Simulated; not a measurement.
# Quasiparticle gap of SnC (honeycomb monolayer)

Wanted: the fundamental gap of SnC (honeycomb monolayer) with a many-body correction, and what it costs.

Calculated with an electronic-structure code; PBE, then G0W0 on it, plane waves, PAW.

### Step 1. The structure

The cell holds 2 atoms: 1 Sn and 1 C. Its edges and angles: a = 3.594 Å, b = 3.594 Å, c = 23.200 Å, α = 90.0°, β = 90.0°, γ = 120.0°. Vacuum lies along c.

Structure file:

```cif
data_structure
_symmetry_space_group_name_H-M 'P 1'
_symmetry_Int_Tables_number 1
_cell_length_a 3.5943
_cell_length_b 3.5943
_cell_length_c 23.2000
_cell_angle_alpha 90.000
_cell_angle_beta 90.000
_cell_angle_gamma 120.000
_cell_volume 259.57
loop_
_atom_site_label
_atom_site_type_symbol
_atom_site_fract_x
_atom_site_fract_y
_atom_site_fract_z
_atom_site_occupancy
Sn1 Sn 0.33333 0.66667 0.49991 1
C2 C 0.66667 0.33333 0.50009 1
```

The structure was relaxed with PBE. The runs that relaxed it are not among those shown. The Coulomb interaction is cut off across the vacuum.

### Step 2. Bands along the symmetry lines

Levels along a band path, at the cheap level, show where the edges lie and whether the meshes to come will hold them.

This step: DFT, PBE, plane waves, PAW; PAW set soft_1.

input.yaml reads:

```yaml
crystal:
  lattice:
    - [3.5943017219, 0.0, 0.0]
    - [-1.7971508609, 3.1127566001, 0.0]
    - [0.0, 0.0, 23.2]
  atoms:
    - { symbol: Sn, position: [0.3333333333, 0.6666666667, 0.4999116501] }
    - { symbol: C, position: [0.6666666667, 0.3333333333, 0.5000883499] }
  periodic: [true, true, false]
kpoints:
  mp_grid: { grid: [6, 6, 1] }
  band_path:
    path:
      - [0, 0, 0]
      - [0.5, 0, 0]
      - [0.3333333333333, 0.3333333333333, 0]
      - [0, 0, 0]
    npoints: 10
hamiltonian:
  xc: pbe
  pseudopotentials: { kind: paw, paw: { folder: soft_1 } }
scf:
  occupations: { method: fermi_dirac, width: 0.02 }
  n_extra_bands: 4
output:
  eigenvalues: true
  write_density: true
  write_potential: true
  elf: true
  volumetric_format: npy
```

On the command line:

```
dft run input.yaml --threads 4 --pin off --max-ram 17510MiB --backend cpu --events-out ev --progress --plain --runs-dir out
```

Numbers of over 12 decimals in the logs are rounded to 6 here.

What it wrote:

```text
scf.n_extra_bands = 4 over 9 filled bands (N_el = 18.0): the run solves 13 bands
Engine: dft, aarch64-unknown-linux-gnu
Pseudopotentials: kind: paw
Pseudopotential: Sn, paw, valence charge 14, recommended cutoff 420 eV (normal), soft_1/Sn.paw
Pseudopotential: C, paw, valence charge 4, recommended cutoff 420 eV (normal), soft_1/C.paw
Functional definition: PBE
  parameter kappa = 0.804
  parameter beta = 0.066725
  exchange = pbe_x(kappa = kappa, mu = beta*pi^2/3)
  correlation = pbe_c(beta = beta)
Crystal: 2 atoms, lattice volume = 259.566 Å³
Basis set: ecut = 420 eV, 4985 PW (Γ)
Bands: 13, of which v1, the nominal top of the filled ones, is band 9 counted from 1 (8 counted from 0)
Symmetry: 6 space group operations
Space group: P3m1 (ITA 156), of the structure as read, at distance tolerance 6.4e-5 Å
k-points: 7 of 36 (time reversal used)
Non-local potential: Sn, projectors of the file, l = 0: 2, l = 1: 2, l = 2: 2, l = 3: 1
Non-local potential: C, projectors of the file, l = 0: 2, l = 1: 2, l = 2: 1
PAW form: soft (Blöchl's): semilocal exchange-correlation on the pseudo side does not see the compensation charge
PAW one-centre angular grid: Sn, 590 points (default); XC on 64 Gauss nodes
PAW one-centre angular grid: C, 110 points (default); XC on 64 Gauss nodes
Initial density: superposition of atomic densities (neutral atoms: chi_scale 0, normalization atom)
Initial wavefunctions: pseudopotential atomic-orbital guess
Functional: x = pbe(κ = 0.804, μ = 0.219515), c = pbe(β = 0.066725)
SCF iter   1: F=—  HF=-6275.109251 eV  |F-HF|=—  |Δ(HF+E_count)|=         —  Δρ=4.63e-2  dr2=9.90e0  ethr=3.10e-3  ⟨swp⟩=11.4  Hψ=858  notcnv=0
preconditioner: auto → none  [insulator: Δε(μ)=2.093 eV  Ē_g=18.686 eV  σ=0.020 eV  W_gap=1.00  n_scr=12 (ndim 8)  ℏωp=9.8 eV  f_vac=0.771  D(μ)=0.00/eV (n_scr^D=0)  ε∞_Penn≈1.3]
SCF iter   2: F=—  HF=-6273.658456 eV  |F-HF|=—  |Δ(HF+E_count)|=    1.45e0  Δρ=3.57e-2  dr2=4.37e0  ethr=3.10e-3  ⟨swp⟩=5.4  Hψ=351  notcnv=0
SCF iter   3: F=—  HF=-6272.578915 eV  |F-HF|=—  |Δ(HF+E_count)|=    1.08e0  Δρ=6.62e-3  dr2=7.67e-2  ethr=3.10e-3  ⟨swp⟩=4.3  Hψ=261  notcnv=0
SCF iter   4: F=—  HF=-6272.579727 eV  |F-HF|=—  |Δ(HF+E_count)|=   8.12e-4  Δρ=2.77e-3  dr2=3.13e-2  ethr=4.26e-4  ⟨swp⟩=5.6  Hψ=277  notcnv=0
SCF iter   5: F=—  HF=-6272.573127 eV  |F-HF|=—  |Δ(HF+E_count)|=   6.60e-3  Δρ=1.06e-3  dr2=7.00e-3  ethr=1.74e-4  ⟨swp⟩=6.4  Hψ=276  notcnv=0
SCF iter   6: F=—  HF=-6272.571617 eV  |F-HF|=—  |Δ(HF+E_count)|=   1.51e-3  Δρ=5.92e-4  dr2=8.39e-4  ethr=3.89e-5  ⟨swp⟩=6.4  Hψ=289  notcnv=0  defer=1
SCF iter   7: F=—  HF=-6272.571384 eV  |F-HF|=—  |Δ(HF+E_count)|=   2.33e-4  Δρ=1.85e-4  dr2=7.63e-5  ethr=4.66e-6  ⟨swp⟩=3.7  Hψ=188  notcnv=0
SCF iter   8: F=—  HF=-6272.571377 eV  |F-HF|=—  |Δ(HF+E_count)|=   7.21e-6  Δρ=3.55e-5  dr2=3.07e-6  ethr=4.24e-7  ⟨swp⟩=3.1  Hψ=165  notcnv=0
SCF iter   9: F=—  HF=-6272.571377 eV  |F-HF|=—  |Δ(HF+E_count)|=   6.45e-7  Δρ=8.43e-6  dr2=1.69e-7  ethr=1.71e-8  ⟨swp⟩=2.7  Hψ=186  notcnv=0
SCF iter  10: F=-6272.571377 eV  HF=-6272.571377 eV  |F-HF|=2.62e-9  |Δ(HF+E_count)|=   4.10e-8  Δρ=1.22e-6  dr2=4.57e-9  ethr=5.56e-10  ⟨swp⟩=7.9  Hψ=491  notcnv=0
SCF 1 converged in 10 iterations: F = -6272.571377 eV  dr2 = 4.57e-9
  greatest PAW one-centre occupation: 0.992 electrons in one spin orbital (limit 2), on the Sn atom at site 0 (counted from 0), in its partial waves of l = 2
NSCF: frozen V_eff on 31 k-points
WARN: The output density's exchange-correlation potential varies sharply where the density is thin. Do not read a vacuum level from v_tot or v_xc, or from such a field of the output density. On a cell that repeats whose density bears no net charge and no dipole along the vacuum's axis use v_es (v_loc + v_h of the components); under efield.dipole_correction with no amplitude use v_es + v_field, which holds any externa [...]
SCF converged after 10 iterations
Free energy (F): -6272.571377 eV
Harris-Foulkes:  -6272.571377 eV  (|F-HF|=2.62e-9)
Internal energy: -6272.571377 eV  (E = F + TS)
E sigma→0 (E₀):  -6272.571377 eV
Fermi energy:    -4.063572 eV
--- Per-component energies (eV) ---
  E_band       = -332.675721
  E_kinetic    = 251.170003
  E_local      = -14744.260003  (includes V_loc(G=0)·N_el)
  E_nonlocal   = 168.813780
  E_hartree    = 7230.015629
  E_xc         = -170.539359
  E_vxc        = -135.175488  (∫ρ·V_xc dr)
  E_paw        = -4470.767175  (= ΣΔE_a)
  E_vpaw       = -333.255148  (= ΣTr[D̂ρ^β])
  E_aug_tail   = 0.000323  (compensation charges beyond the density's cutoff)
  E_ewald      = 5462.995425
  E_smearing   = -0.000000  (= −TS)
  E_closure    = -0.000000  (closes the sum)
  Σ components = -6272.571377   (vs F -6272.571377, Δ=0.00e0)
--- Band table (eV; the first three rows and the last of 7) ---
  k-point 0: bands = [... 5 lower, -16.8628, -7.4936, -5.2041, -5.2041, -3.6087, -0.6070 (-0.6104°), -0.5626, 0.5953]
  k-point 1: bands = [... 5 lower, -16.5117, -7.3473, -7.0952, -5.7892, -2.3234, -0.4045 (-0.4054°), -0.1115, 0.7749]
  k-point 2: bands = [... 5 lower, -15.5080, -10.1496, -6.7089, -6.0158, -1.7642, -1.1950, 0.6249, 1.5529]
  k-point 6: bands = [... 5 lower, -14.0406, -11.6765, -9.1467, -4.5324, -2.4953, 0.6019, 1.8476, 2.7182]
  ° read free of the cell's end (the report's vacuum.weakly_bound_levels)
```

Run time: 2.3 s. Hardware: 4 threads of Arm Neoverse V1, shared host; peak memory 0.43 GiB; 8.2 s of CPU time.

The column dr2 measures how far the density is from self-consistency, as an energy; F and HF (Harris–Foulkes) agree once it is small.

This step gave:

```yaml
filled_bands: 9
gap: 0.9237 eV
valence_top_at: K
conduction_bottom_at: Γ
least_direct_gap: 1.595 eV
cell_height: 23.2 Å
thickness_between_outer_atoms: 0.004099 Å
ionisation_potential_top_face: 4.539 eV
electron_affinity_top_face: 3.615 eV
```

The gap is indirect, with the least direct gap 0.67 eV higher.

Electronic bands along the path, in eV, zero at the top of the highest nominally filled band:

| point | band 6 | band 7 | band 8 | band 9 | band 10 | band 11 | band 12 | band 13 |
| --- | --- | --- | --- | --- | --- | --- | --- | --- |
| Γ | -12.33 | -2.96 | -0.67 | -0.67 | 0.92 | 3.93 | 3.97 | 5.13 |
| halfway | -11.55 | -4.25 | -2.09 | -1.75 | 2.65 | 3.96 | 4.73 | 5.54 |
| M | -10.03 | -7.24 | -2.56 | -0.55 | 2.22 | 2.70 | 6.39 | 7.29 |
| halfway | -9.82 | -7.14 | -3.69 | -0.33 | 2.19 | 4.06 | 6.57 | 6.93 |
| K | -9.51 | -7.14 | -4.61 | 0.00 | 2.04 | 5.13 | 6.38 | 7.25 |
| halfway | -11.29 | -4.68 | -2.50 | -1.82 | 3.35 | 3.77 | 5.24 | 5.77 |
| Γ | -12.33 | -2.96 | -0.67 | -0.67 | 0.92 | 3.93 | 3.97 | 5.13 |

The electronic bands as a text plot (rows in eV, shown from -8.0 to 5.1 only):

```
    4.9 |+        ++++               ++++  ++++       +++       +
    4.3 |   ++++++                 ++          +++    +++++++
    3.8 |+++      ++++            +               ++++       ++++
    3.2 |             ++       +++                ++++
    2.7 |       +++++++++++++++              +++++    +++
    2.1 |     ++          +++++++++++++++++++            ++
    1.6 |   ++                                             ++
    1.0 |+++                                                 ++++
    0.5 |
   -0.1 |                          **********
   -0.6 |***              *********          **              ****
   -1.2 | ******      ****                     *****     *******
   -1.7 |   **  ******                              *****  **
   -2.3 |       ************                        *****
   -2.8 |*******            ******                       ********
   -3.4 |       **                *               **
   -3.9 |                          **        *****    ***
   -4.4 |         **                 ********       **
   -5.0 |           **
   -5.5 |                                         **
   -6.1 |             **                       ***
   -6.6 |               **                   **
   -7.2 |                 *******************
   -7.7 |
         Γ                   M           K                      Γ
```

Valence density in the ca plane at fractional y = 0.333, with atoms of C within 0.2 Å of it. It is the smooth field of the valence electrons, not physical close to the nuclei.

Ten steps, logarithmic in the rise over the least value, from '0' (0.0 e/Å³) to '9' (1.6 e/Å³), each cell a mean:
```
00000000000000000124678764310000000000000000
00000000000000000135799975310000000000000000
00000000000000000135899985321000000000000000
00000000000000000135799985320000000000000000
00000000000000000135688875310000000000000000
00000000000000000124567654210000000000000000
00000000000000000123566654210000000000000000
00000000000000000123566654210000000000000000
00000000000000000124566654210000000000000000
```
Columns run along c (16.0 Å, from fractional 0.16 to 0.84 of the cell), rows up along a (3.6 Å). Atoms in or near the plane, at fractional coordinates: C at (0.50, 0.67).

Electrostatic potential energy in the ca plane at fractional y = 0.333, with atoms of C within 0.2 Å of it. With pseudopotentials it is smooth inside the atoms' cores, unlike the true potential.

Ten even steps from '0' (-15 eV) to '9' (0 eV), each cell a mean:
```
99999999999999999999753578999999999999999999
99999999999999999999500059999999999999999999
99999999999999999999300029999999999999999999
99999999999999999999400039999999999999999999
99999999999999999999721279999999999999999999
99999999999999999998754578999999999999999999
99999999999999999987520257899999999999999999
99999999999999999987410147899999999999999999
99999999999999999998642367899999999999999999
```
Columns run along c (16.0 Å, from fractional 0.16 to 0.84 of the cell; values clipped at the 3rd and 97th percentile), rows up along a (3.6 Å). Atoms in or near the plane, at fractional coordinates: C at (0.50, 0.67).

[end of part 1 of 2]

[Paths, hosts, dates, memory and timing lines, banners, echoed tables and standing remarks are left out of the program output.]

[Logs are printed without paths, hosts, clocks, repeated set-up lines and the standing remarks that a program may print on its own settings, such as how far it seeks lower states.]

[Runs of the session that timed out or met a known fault of the program may be left out.]

[Cells called generated may have been cut or substituted from an entry of the Crystallography Open Database or the Materials Project.]

[Hosts, paths, dates, database ids (printed as entryN), source tags and the programs' standing remarks are cut or masked in the printed files.]
